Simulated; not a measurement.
Records of electronic-structure calculations. Some values are withheld and marked by numbers in brackets.

## NaGeCl3 (built on the sites of a database entry of CsGeBr3): from the cell to its phonons

It takes space group Pm-3m (No. 221, cubic). Conventional cell: a = 5.132 Å, b = 5.132 Å, c = 5.132 Å, α = 90.00°, β = 90.00°, γ = 90.00°. Nearest to Na lie 12 Cl at 3.63 Å. Ge has 6 Cl at 2.57 Å nearest. Nearest to Cl lie 2 Ge at 2.57 Å. Farther neighbours and most contacts between anions are not listed.

```
Na Ge Cl
1.0
     5.13177    0.00000    0.00000
     0.00000    5.13177    0.00000
     0.00000    0.00000    5.13177
Na Ge Cl
1 1 3
Direct
  0.00000 0.00000 0.00000
  0.50000 0.50000 0.50000
  0.50000 0.50000 0.00000
  0.50000 0.00000 0.50000
  0.00000 0.50000 0.50000
```

```
method                                                  : DFT PBEsol, scalar-relativistic, plane waves, PAW
program                                                 : unnamed code
settings of one run                                     : cutoff 420 eV, 6×6×6 k-mesh, 2×2×2 q-mesh, fixed occupations
cost                                                    : 5 runs, 3.3 min in all on 8 threads of Arm Neoverse N1, shared host (the runs of this entry)
notes                                                   : The structure was built from a prototype and need not be the compound’s stable phase. The program’s warnings: vibrations at or below zero. The starting cell was built on a prototype and not taken from a measurement, so the phase need not exist. With the field response the log warns that the k mesh is coarse for the force constants too, so the frequencies may not be converged. These are harmonic frequencies at zero temperature: anharmonic shifts, linewidths and thermal expansion are left out.
space group after relaxation (within 0.01 Å)            : Pm-3m
volume per atom                                         : 27.0 Å³
gap on the k-mesh                                       : 0.361 eV
highest optical mode at the zone centre (no LO-TO term) : 91.5 cm⁻¹
top of the zone-centre spectrum with the field          : [1]
lowest optical zone-centre mode                         : -90.6 cm⁻¹
mean high-frequency dielectric constant                 : 7.44
largest Born charge (third of the trace)                : 5.04 e
lowest mode on the q mesh (acoustic modes at Γ apart)   : -90.6 cm⁻¹
highest frequency on the path or at a solved wavevector : 270 cm⁻¹
imaginary modes on the 2×2×2 q mesh                     : yes
```

**Question.** What are the withheld values?

[1] top of the zone-centre spectrum with the field (NaGeCl3 (built on the sites of a database entry of CsGeBr3)): 239 cm⁻¹. With the macroscopic field of the longitudinal modes the top of the zone-centre spectrum lies at 239 cm⁻¹, against 91 cm⁻¹ without it.

[Logs are printed without paths, hosts, clocks, repeated set-up lines and the standing remarks that a program may print on its own settings, such as how far it seeks lower states.]

[Hosts, paths, dates, database ids (printed as entryN), source tags and the programs' standing remarks are cut or masked in the printed files.]
